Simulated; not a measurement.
# Twisted graphene double bilayer, 21.79° (56 atoms): cheaper and dearer calculations compared, part 2 of 3

One fixed geometry of twisted graphene double bilayer, 21.79° (56 atoms) is solved on a ladder of settings.

Kohn-Sham DFT, PBE+D3(BJ), PAW (set soft_2), plane waves.

The cell: 56 C. The cell is under 6 Å thick along two periodic directions.

So far. Step 3 (Isolated slab (cell lengthened by the program)): Forces differ from the reference by 0.05 meV/Å r.m.s.; the energy by +0.18 meV/atom. It took 49 s and 12 cycles; the reference's time can't be set against it, since the two runs asked for unlike analyses.

## 4. Functional PBEsol+D3(BJ)

PBEsol restores the gradient expansion of exchange for slowly varying densities and usually gives shorter bonds in solids than PBE. Besides, the parameters of the dispersion term change with the functional.

This step: Kohn-Sham DFT, PBEsol+D3(BJ), PAW (set soft_2), plane waves.

File input.yaml:

```yaml
crystal:
  lattice:
    - [6.5085, 0.0, 0.0]
    - [-3.25425, 5.63653, 0.0]
    - [0.0, 0.0, 24.08]
  atoms:
    [... the 56 atom lines of step 2 ...]
kpoints:
  mp_grid: { grid: [3, 3, 1] }
hamiltonian:
  xc: pbesol
  dispersion: d3bj
scf:
  occupations: { method: gaussian, width: 0.025 }
output:
  forces: true
  populations: true
  dos:
    method: { smearing: { sigma: 0.15 } }
    de: 0.1
    projected:
      site_lists:
        C: [C]
        layer_1: [0, 1, 2, 3, 4, 5, 6, 7, 8, 9, 10, 11, 12, 13]
        layer_2: [14, 15, 16, 17, 18, 19, 20, 21, 22, 23, 24, 25, 26, 27]
        layer_3: [28, 29, 30, 31, 32, 33, 34, 35, 36, 37, 38, 39, 40, 41]
        layer_4: [42, 43, 44, 45, 46, 47, 48, 49, 50, 51, 52, 53, 54, 55]
  eigenvalues: true
```

On the command line:

```console
$ dft run input.yaml --threads 4 --pin off --max-ram 8192MiB --backend cpu --events-out ev --progress --plain --runs-dir out
```

Numbers of over 12 decimals in the logs are rounded to 6 here.

What it wrote:

```text
[...]
Crystal: 56 atoms, lattice volume = 883.383 Å³
Basis set: ecut = 420 eV, 17229 PW (Γ), exchange–correlation on 90×90×324 points (8 copies of the dense FFT grid, shifted against one another)
Bands: 168, of which v1, the nominal top of the filled ones, is band 112 counted from 1 (111 counted from 0)
Symmetry: 3 space group operations
[...]
k-points: 3 of 9 (time reversal used)
[...]
SCF iter   1: F=—  HF=-13819.193493 eV  |F-HF|=—  |Δ(HF+E_count)|=         —  Δρ=3.96e-3  dr2=6.50e-1  ethr=1.77e-3  ⟨swp⟩=11.3  Hψ=3341  notcnv=0  defer=85
[...]
SCF iter  11: F=—  HF=-13819.195797 eV  |F-HF|=—  |Δ(HF+E_count)|=   2.56e-4  Δρ=4.37e-6  dr2=8.49e-7  ethr=1.36e-9  ⟨swp⟩=2.0  Hψ=653  notcnv=0  defer=146
SCF iter  12: F=-13819.195797 eV  HF=-13819.195797 eV  |F-HF|=2.60e-8  |Δ(HF+E_count)|=   7.79e-8  Δρ=1.25e-6  dr2=2.99e-8  ethr=4.46e-11  ⟨swp⟩=26.0  Hψ=4084  notcnv=0
SCF 1 converged in 12 iterations: F = -13819.195797 eV  dr2 = 2.99e-8
[...]
SCF converged after 12 iterations
Free energy (F): -13819.195797 eV
[...]
Internal energy: -13819.183271 eV  (E = F + TS)
E sigma→0 (E₀):  -13819.189534 eV
Entropy (-TS):   -0.012526 eV (-0.224 meV/atom)
Fermi energy:    1.950959 eV
[...]
Σ components = -13819.195797   (vs F -13819.195797, Δ=0.00e0)
--- Forces (eV/Å), atoms counted from 1 ---
  atom   1  C     -0.00098778    -0.00067157    -0.01528742
  atom   2  C     -0.00119916    -0.00083947     0.05697399
  atom   3  C      0.00000000     0.00000000    -0.01478147
  atom   4  C      0.00172061     0.00008599     0.05599345
[...]
atom  56  C     -0.00033386     0.00050613     0.01618213
  max |Σ_I F_I| component: 1.36e-5 eV/Å
--- Band table (eV) ---
[...]
--- Löwdin populations: 56 sites ---
  site symbol       q [e]
     0      C      3.9630
     1      C      3.9610
     2      C      3.9630
[...]
55      C      3.9630
  spilling = 0.008803 (of n_electrons = 224.000000)
```

The job ended after 20 s (4 threads of Arm Neoverse V2, shared host; peak memory 2 GiB; 78 s of CPU time).

Forces differ from the reference by 4.6 meV/Å r.m.s.

## 5. Functional BLYP+D3(BJ)

BLYP pairs Becke exchange with LYP correlation, a common choice for molecules and liquids; it tends to underbind solids. Besides, the parameters of the dispersion term change with the functional.

This step: Kohn-Sham DFT, BLYP+D3(BJ), PAW (set soft_2), plane waves.

Changes to input.yaml since step 4:

```diff
@@ -10,3 +10,3 @@
 hamiltonian:
-  xc: pbesol
+  xc: blyp
   dispersion: d3bj
```

What it wrote:

```text
[...]
Crystal: 56 atoms, lattice volume = 883.383 Å³
Basis set: ecut = 420 eV, 17229 PW (Γ), exchange–correlation on 90×90×324 points (8 copies of the dense FFT grid, shifted against one another)
Bands: 168, of which v1, the nominal top of the filled ones, is band 112 counted from 1 (111 counted from 0)
Symmetry: 3 space group operations
[...]
k-points: 3 of 9 (time reversal used)
[...]
SCF iter   1: F=—  HF=-14114.164960 eV  |F-HF|=—  |Δ(HF+E_count)|=         —  Δρ=9.89e-3  dr2=9.26e-1  ethr=1.77e-3  ⟨swp⟩=10.7  Hψ=3221  notcnv=0  defer=80
[...]
SCF iter  12: F=—  HF=-14113.913581 eV  |F-HF|=—  |Δ(HF+E_count)|=   3.21e-7  Δρ=3.48e-6  dr2=1.65e-7  ethr=3.73e-10  ⟨swp⟩=2.7  Hψ=652  notcnv=0  defer=146
SCF iter  13: F=-14113.913581 eV  HF=-14113.913581 eV  |F-HF|=6.31e-9  |Δ(HF+E_count)|=   8.26e-8  Δρ=1.26e-6  dr2=3.47e-8  ethr=4.46e-11  ⟨swp⟩=27.0  Hψ=4351  notcnv=0
SCF 1 converged in 13 iterations: F = -14113.913581 eV  dr2 = 3.47e-8
[...]
SCF converged after 13 iterations
Free energy (F): -14113.913581 eV
[...]
Internal energy: -14113.901062 eV  (E = F + TS)
E sigma→0 (E₀):  -14113.907321 eV
Entropy (-TS):   -0.012519 eV (-0.224 meV/atom)
Fermi energy:    2.379113 eV
[...]
Σ components = -14113.913581   (vs F -14113.913581, Δ=0.00e0)
--- Forces (eV/Å), atoms counted from 1 ---
  atom   1  C     -0.00100213    -0.00074262    -0.00760019
  atom   2  C     -0.00121350    -0.00079530     0.07127703
  atom   3  C     -0.00000000     0.00000000    -0.00711977
  atom   4  C      0.00163756     0.00010575     0.07037585
[...]
atom  56  C     -0.00034610     0.00040932     0.00852355
  max |Σ_I F_I| component: 1.14e-4 eV/Å
--- Band table (eV) ---
[...]
--- Löwdin populations: 56 sites ---
  site symbol       q [e]
     0      C      3.9593
     1      C      3.9578
     2      C      3.9593
[...]
55      C      3.9593
  spilling = 0.009707 (of n_electrons = 224.000000)
```

Elapsed: 22 s, on 4 threads; peak memory 2 GiB.

Forces differ from the reference by 9.3 meV/Å r.m.s.

## 6. K-mesh 4×4×1

A denser mesh tests the sampling of the Brillouin zone.

This step: Kohn-Sham DFT, PBE+D3(BJ), PAW (set soft_2), plane waves.

Changes to input.yaml since step 5:

```diff
@@ -8,5 +8,5 @@
 kpoints:
-  mp_grid: { grid: [3, 3, 1] }
+  mp_grid: { grid: [4, 4, 1] }
 hamiltonian:
-  xc: blyp
+  xc: pbe
   dispersion: d3bj
@@ -18,3 +18,3 @@
   dos:
-    method: { smearing: { sigma: 0.15 } }
+    method: { smearing: { sigma: 0.08 } }
     de: 0.1
```

What it wrote:

```text
[...]
Crystal: 56 atoms, lattice volume = 883.383 Å³
Basis set: ecut = 420 eV, 17229 PW (Γ), exchange–correlation on 90×90×324 points (8 copies of the dense FFT grid, shifted against one another)
Bands: 168, of which v1, the nominal top of the filled ones, is band 112 counted from 1 (111 counted from 0)
Symmetry: 3 space group operations
[...]
k-points: 4 of 16 (time reversal used)
[...]
SCF iter   1: F=—  HF=-14059.939136 eV  |F-HF|=—  |Δ(HF+E_count)|=         —  Δρ=2.25e-3  dr2=4.77e-2  ethr=1.77e-3  ⟨swp⟩=12.0  Hψ=4524  notcnv=0  defer=108
[...]
SCF iter   7: F=-14059.945799 eV  HF=-14059.945798 eV  |F-HF|=5.95e-7  |Δ(HF+E_count)|=   5.15e-7  Δρ=2.90e-6  dr2=4.53e-8  ethr=4.46e-11  ⟨swp⟩=24.8  Hψ=5906  notcnv=0
SCF iter   8: F=-14059.945799 eV  HF=-14059.945799 eV  |F-HF|=1.27e-8  |Δ(HF+E_count)|=   6.13e-7  Δρ=1.22e-6  dr2=2.19e-8  ethr=2.02e-11  ⟨swp⟩=10.5  Hψ=3167  notcnv=0
SCF 1 converged in 8 iterations: F = -14059.945799 eV  dr2 = 2.19e-8
[...]
SCF converged after 8 iterations
an eigenvalue changed by more than its tolerance at an iteration that met the thresholds in force, so the SCF went on 1 time: the last check found none over its tolerance
Free energy (F): -14059.945799 eV
[...]
Internal energy: -14059.945799 eV  (E = F + TS)
E sigma→0 (E₀):  -14059.945799 eV
Fermi energy:    2.063091 eV
[...]
Σ components = -14059.945799   (vs F -14059.945799, Δ=0.00e0)
--- Forces (eV/Å), atoms counted from 1 ---
  atom   1  C     -0.00062696    -0.00167403    -0.02232738
  atom   2  C     -0.00186960    -0.00005368     0.01131001
  atom   3  C      0.00000000     0.00000000    -0.02207191
  atom   4  C      0.00157331     0.00059859     0.01103103
[...]
atom  56  C     -0.00042243    -0.00028460     0.02332945
  max |Σ_I F_I| component: 6.44e-6 eV/Å
--- Band table (eV) ---
[...]
--- Löwdin populations: 56 sites ---
  site symbol       q [e]
     0      C      3.9628
     1      C      3.9595
     2      C      3.9627
[...]
55      C      3.9627
  spilling = 0.009198 (of n_electrons = 224.000000)
```

It took 33 s on 4 threads; peak memory 2.3 GiB; 1.7 min of CPU time.

Forces differ from the reference by 14 meV/Å r.m.s.; the energy by -10 meV/atom. It took 33 s and 8 cycles; the reference's time can't be set against it, since the two runs asked for unlike analyses.

## 7. Other settings

Changed here: scf.initial_density.chi_scale = 0.3, scf.occupations.method = "methfessel_paxton" and scf.occupations.width = 0.005.

input.yaml, the sections that differ from step 6:

```yaml
kpoints:
  mp_grid: { grid: [3, 3, 1] }
scf:
  occupations: { method: methfessel_paxton, width: 0.005 }
  initial_density: { chi_scale: 0.3 }
output:
  forces: true
  populations: intrinsic
  dos:
    method: { smearing: { sigma: 0.15 } }
    de: 0.1
    projected:
      site_lists:
        C: [C]
        layer_1: [0, 1, 2, 3, 4, 5, 6, 7, 8, 9, 10, 11, 12, 13]
        layer_2: [14, 15, 16, 17, 18, 19, 20, 21, 22, 23, 24, 25, 26, 27]
        layer_3: [28, 29, 30, 31, 32, 33, 34, 35, 36, 37, 38, 39, 40, 41]
        layer_4: [42, 43, 44, 45, 46, 47, 48, 49, 50, 51, 52, 53, 54, 55]
  eigenvalues: true
# crystal, hamiltonian: as in step 6
```

What it wrote:

```text
[...]
Crystal: 56 atoms, lattice volume = 883.383 Å³
Basis set: ecut = 420 eV, 17229 PW (Γ), exchange–correlation on 90×90×324 points (8 copies of the dense FFT grid, shifted against one another)
Bands: 168, of which v1, the nominal top of the filled ones, is band 112 counted from 1 (111 counted from 0)
Symmetry: 3 space group operations
[...]
k-points: 3 of 9 (time reversal used)
[...]
SCF iter   1: F=—  HF=-14089.235341 eV  |F-HF|=—  |Δ(HF+E_count)|=         —  Δρ=9.81e-2  dr2=7.57e1  ethr=3.10e-3  ⟨swp⟩=7.7  Hψ=2622  notcnv=0  defer=91
[...]
SCF iter  39: F=—  HF=-14059.349054 eV  |F-HF|=—  |Δ(HF+E_count)|=   3.89e-9  S|Δr|=    0.00e0  Δρ=2.85e-6  dr2=6.83e-7  ethr=4.75e-10  ⟨swp⟩=1.0  Hψ=357  notcnv=0  defer=146
SCF iter  40: F=-14059.349054 eV  HF=-14059.349054 eV  |F-HF|=1.33e-8  |Δ(HF+E_count)|=   1.90e-9  S|Δr|=    0.00e0  Δρ=6.70e-7  dr2=1.45e-8  ethr=4.46e-11  ⟨swp⟩=33.3  Hψ=5364  notcnv=0
SCF 1 converged in 40 iterations: F = -14059.349054 eV  dr2 = 1.45e-8
[...]
SCF converged after 40 iterations
Stability not checked: this state was not tested for a lower state beside it, because cold or Methfessel-Paxton smearing, or corrected tetrahedra, fill the levels in a way that the test cannot read (fill_not_monotonic; see scf.lower_state_search)
Free energy (F): -14059.349054 eV
[...]
Internal energy: -14059.347803 eV  (E = F + TS)
E sigma→0 (E₀):  -14059.348741 eV
Entropy (-TS):   -0.001251 eV (-0.022 meV/atom)
Fermi energy:    2.032324 eV
Step filling:    the computed levels leave a gap of 0.0002 eV = 0.0 smearing widths at the electron count; against every level under it full and every level over it empty, smearing changes F+E_penalty+E_count by -1.145 meV and its σ→0 estimate by -0.832 meV
[...]
Σ components = -14059.349054   (vs F -14059.349054, Δ=0.00e0)
--- Forces (eV/Å), atoms counted from 1 ---
  atom   1  C     -0.00099992    -0.00075647    -0.02630534
  atom   2  C     -0.00124266    -0.00081056     0.04549455
  atom   3  C      0.00000000     0.00000000    -0.02583869
  atom   4  C      0.00167096     0.00013591     0.04458928
[...]
atom  56  C     -0.00022081     0.00044053     0.02727017
  max |Σ_I F_I| component: 3.82e-6 eV/Å
--- Band table (eV) ---
[...]
--- intrinsic populations: 56 sites ---
  site symbol       q [e]
     0      C      4.0002
     1      C      3.9985
     2      C      4.0002
[...]
55      C      4.0002
  spilling = 0.000000 (of n_electrons = 224.000000)
```

Elapsed: 34 s, on 4 threads; peak memory 2 GiB; 2.2 min of CPU time.

Forces differ from the reference by 0.035 meV/Å r.m.s.; the energy by +0.20 meV/atom. It took 34 s and 40 cycles; the reference's time can't be set against it, since the two runs asked for unlike analyses.

## 8. The ladder side by side

Differences are against the plane-wave reference (Kohn-Sham DFT, PBE+D3(BJ), PAW (set soft_2), plane waves), whose r.m.s. force component is 0.0249 eV/Å. Energies are set beside the reference only for runs with its functional, potentials and electron count. Times are for 4 threads of Arm Neoverse V2, shared host. The reference's time includes ELF and grids, which some other runs skip.

| run | Δ force, r.m.s. (meV/Å) | Δ energy (meV/atom) | cycles | time | host memory (GiB) |
| --- | --- | --- | --- | --- | --- |
| reference | - | - | 11 | 22 s | 2.0 |
| isolated slab (cell lengthened by the program) | 0.05 | 0.177 | 12 | 49 s | 3.4 |
| functional PBEsol+D3(BJ) | 4.61 | - | 12 | 20 s | 2.0 |
| functional BLYP+D3(BJ) | 9.35 | - | 13 | 22 s | 2.0 |
| k-mesh 4×4×1 | 14.0 | -10.5 | 8 | 33 s | 2.3 |
| scf.initial_density.chi_scale = 0.3, scf.occupations.method = "methfessel_paxton" and scf.occupations.width = 0.005 | 0.035 | 0.201 | 40 | 34 s | 2.0 |

## 9. The reference in detail

With the settings judged, the reference run is read for its physics.

Length of the force by element:

| element | coordination | atoms | mean length of the force (eV/Å) | spread | least | most |
| --- | --- | --- | --- | --- | --- | --- |
| C | all | 56 | 0.0396 | 0.0171 | 0.007 | 0.0713 |

Intrinsic-atomic-orbital charges by element:

| element | coordination | atoms | mean charge (e) | spread | least | most |
| --- | --- | --- | --- | --- | --- | --- |
| C | all | 56 | 0 | 0.0013 | -0.0025 | 0.0016 |

By region:

| region | atoms | mean length of the force (eV/Å) | net charge (e) |
| --- | --- | --- | --- |
| layer 1 | 14 | 0.036 | 0.01 |
| layer 2 | 14 | 0.043 | -0.01 |
| layer 3 | 14 | 0.042 | -0.01 |
| layer 4 | 14 | 0.037 | 0.01 |

Density of states as counts of states in windows of 1 eV (from the Fermi level), total and the larger projections:

| from (eV) | to (eV) | total | C p | layer 4 | layer 1 | layer 3 | layer 2 | C s |
| --- | --- | --- | --- | --- | --- | --- | --- | --- |
| -14 | -13 | 4.3 | 2.0 | 1.0 | 1.0 | 1.1 | 1.1 | 2.3 |
| -13 | -12 | 14.7 | 9.6 | 3.7 | 3.7 | 3.6 | 3.6 | 5.0 |
| -12 | -11 | 6.7 | 4.5 | 1.7 | 1.7 | 1.6 | 1.6 | 2.1 |
| -11 | -10 | 9.4 | 7.0 | 2.3 | 2.3 | 2.3 | 2.3 | 2.3 |
| -10 | -9 | 12.6 | 10.1 | 3.1 | 3.1 | 3.1 | 3.1 | 2.3 |
| -9 | -8 | 10.3 | 8.6 | 2.4 | 2.4 | 2.7 | 2.7 | 1.6 |
| -8 | -7 | 16.2 | 14.6 | 4.2 | 4.2 | 3.8 | 3.8 | 1.4 |
| -7 | -6 | 27.9 | 26.3 | 6.9 | 6.9 | 7.0 | 7.0 | 1.4 |
| -6 | -5 | 17.8 | 17.5 | 4.0 | 4.0 | 4.8 | 4.8 | 0.2 |
| -5 | -4 | 18.6 | 18.1 | 5.2 | 5.2 | 4.1 | 4.1 | 0.4 |
| -4 | -3 | 14.9 | 14.8 | 3.3 | 3.3 | 4.1 | 4.1 | 0.0 |
| -3 | -2 | 11.9 | 11.9 | 3.2 | 3.2 | 2.7 | 2.7 | 0.0 |
| -2 | -1 | 7.0 | 6.9 | 1.6 | 1.6 | 1.8 | 1.8 | 0.0 |
| -1 | 0 | 1.7 | 1.7 | 0.4 | 0.4 | 0.4 | 0.4 | 0.0 |
| 0 | 1 | 1.9 | 1.9 | 0.5 | 0.5 | 0.5 | 0.5 | 0.0 |
| 1 | 2 | 7.2 | 7.0 | 1.9 | 1.8 | 1.6 | 1.6 | 0.0 |
| 2 | 3 | 14.1 | 13.6 | 3.3 | 3.3 | 3.5 | 3.5 | 0.0 |
| 3 | 4 | 3.6 | 2.4 | 0.6 | 0.6 | 0.6 | 0.6 | 0.0 |
| 4 | 5 | 8.7 | 5.7 | 1.5 | 1.5 | 1.4 | 1.4 | 0.0 |

Between -20 and -14 eV lie 50 more states.

The levels nearest the highest filled one (over half full), pooled over k-points and spins:

| level less the highest filled one (eV) | occupation |
| --- | --- |
| -1.57 | 2 |
| -1.33 | 2 |
| -0.311 | 2 |
| -0.311 | 2 |
| 0 | 1.04 |
| 0 | 1.04 |
| 0.0016 | 0.963 |
| 0.0016 | 0.963 |
| 0.330 | 0 |
| 0.330 | 0 |
| 1.30 | 0 |
| 1.44 | 0 |

Planar average of the electrostatic potential energy along the normal, with the Fermi level as zero, after a running mean with a triangular window 4 Å wide at its base:

| height (Å) | potential energy (eV) |
| --- | --- |
| 0.0 | 4.25 |
| 0.7 | 4.25 |
| 1.3 | 4.25 |
| 2.1 | 4.25 |
| 2.7 | 4.25 |
| 3.4 | 4.25 |
| 4.2 | 4.16 |
| 4.8 | 3.48 |
| 5.5 | -0.30 |
| 6.1 | -4.59 |
| 6.8 | -8.85 |
| 7.6 | -7.10 |
| 8.2 | -3.70 |
| 8.9 | -2.71 |
| 9.5 | -5.21 |
| 10.3 | -8.94 |
| 11.0 | -6.81 |
| 11.6 | -3.52 |
| 12.3 | -2.85 |
| 12.9 | -5.54 |
| 13.7 | -9.02 |
| 14.4 | -6.49 |
| 15.0 | -3.29 |
| 15.8 | -2.94 |
| 16.4 | -5.83 |
| 17.1 | -9.08 |
| 17.8 | -6.06 |
| 18.4 | -1.78 |
| 19.2 | 2.79 |
| 19.8 | 4.05 |
| 20.5 | 4.24 |
| 21.3 | 4.25 |
| 21.9 | 4.25 |
| 22.6 | 4.25 |
| 23.2 | 4.25 |
| 23.9 | 4.25 |

(Part 2 of 3 ends here.)

[Logs are printed without paths, hosts, clocks, repeated set-up lines and the standing remarks that a program may print on its own settings, such as how far it seeks lower states.]

[Hosts, paths, dates, database ids (printed as entryN), source tags and the programs' standing remarks are cut or masked in the printed files.]
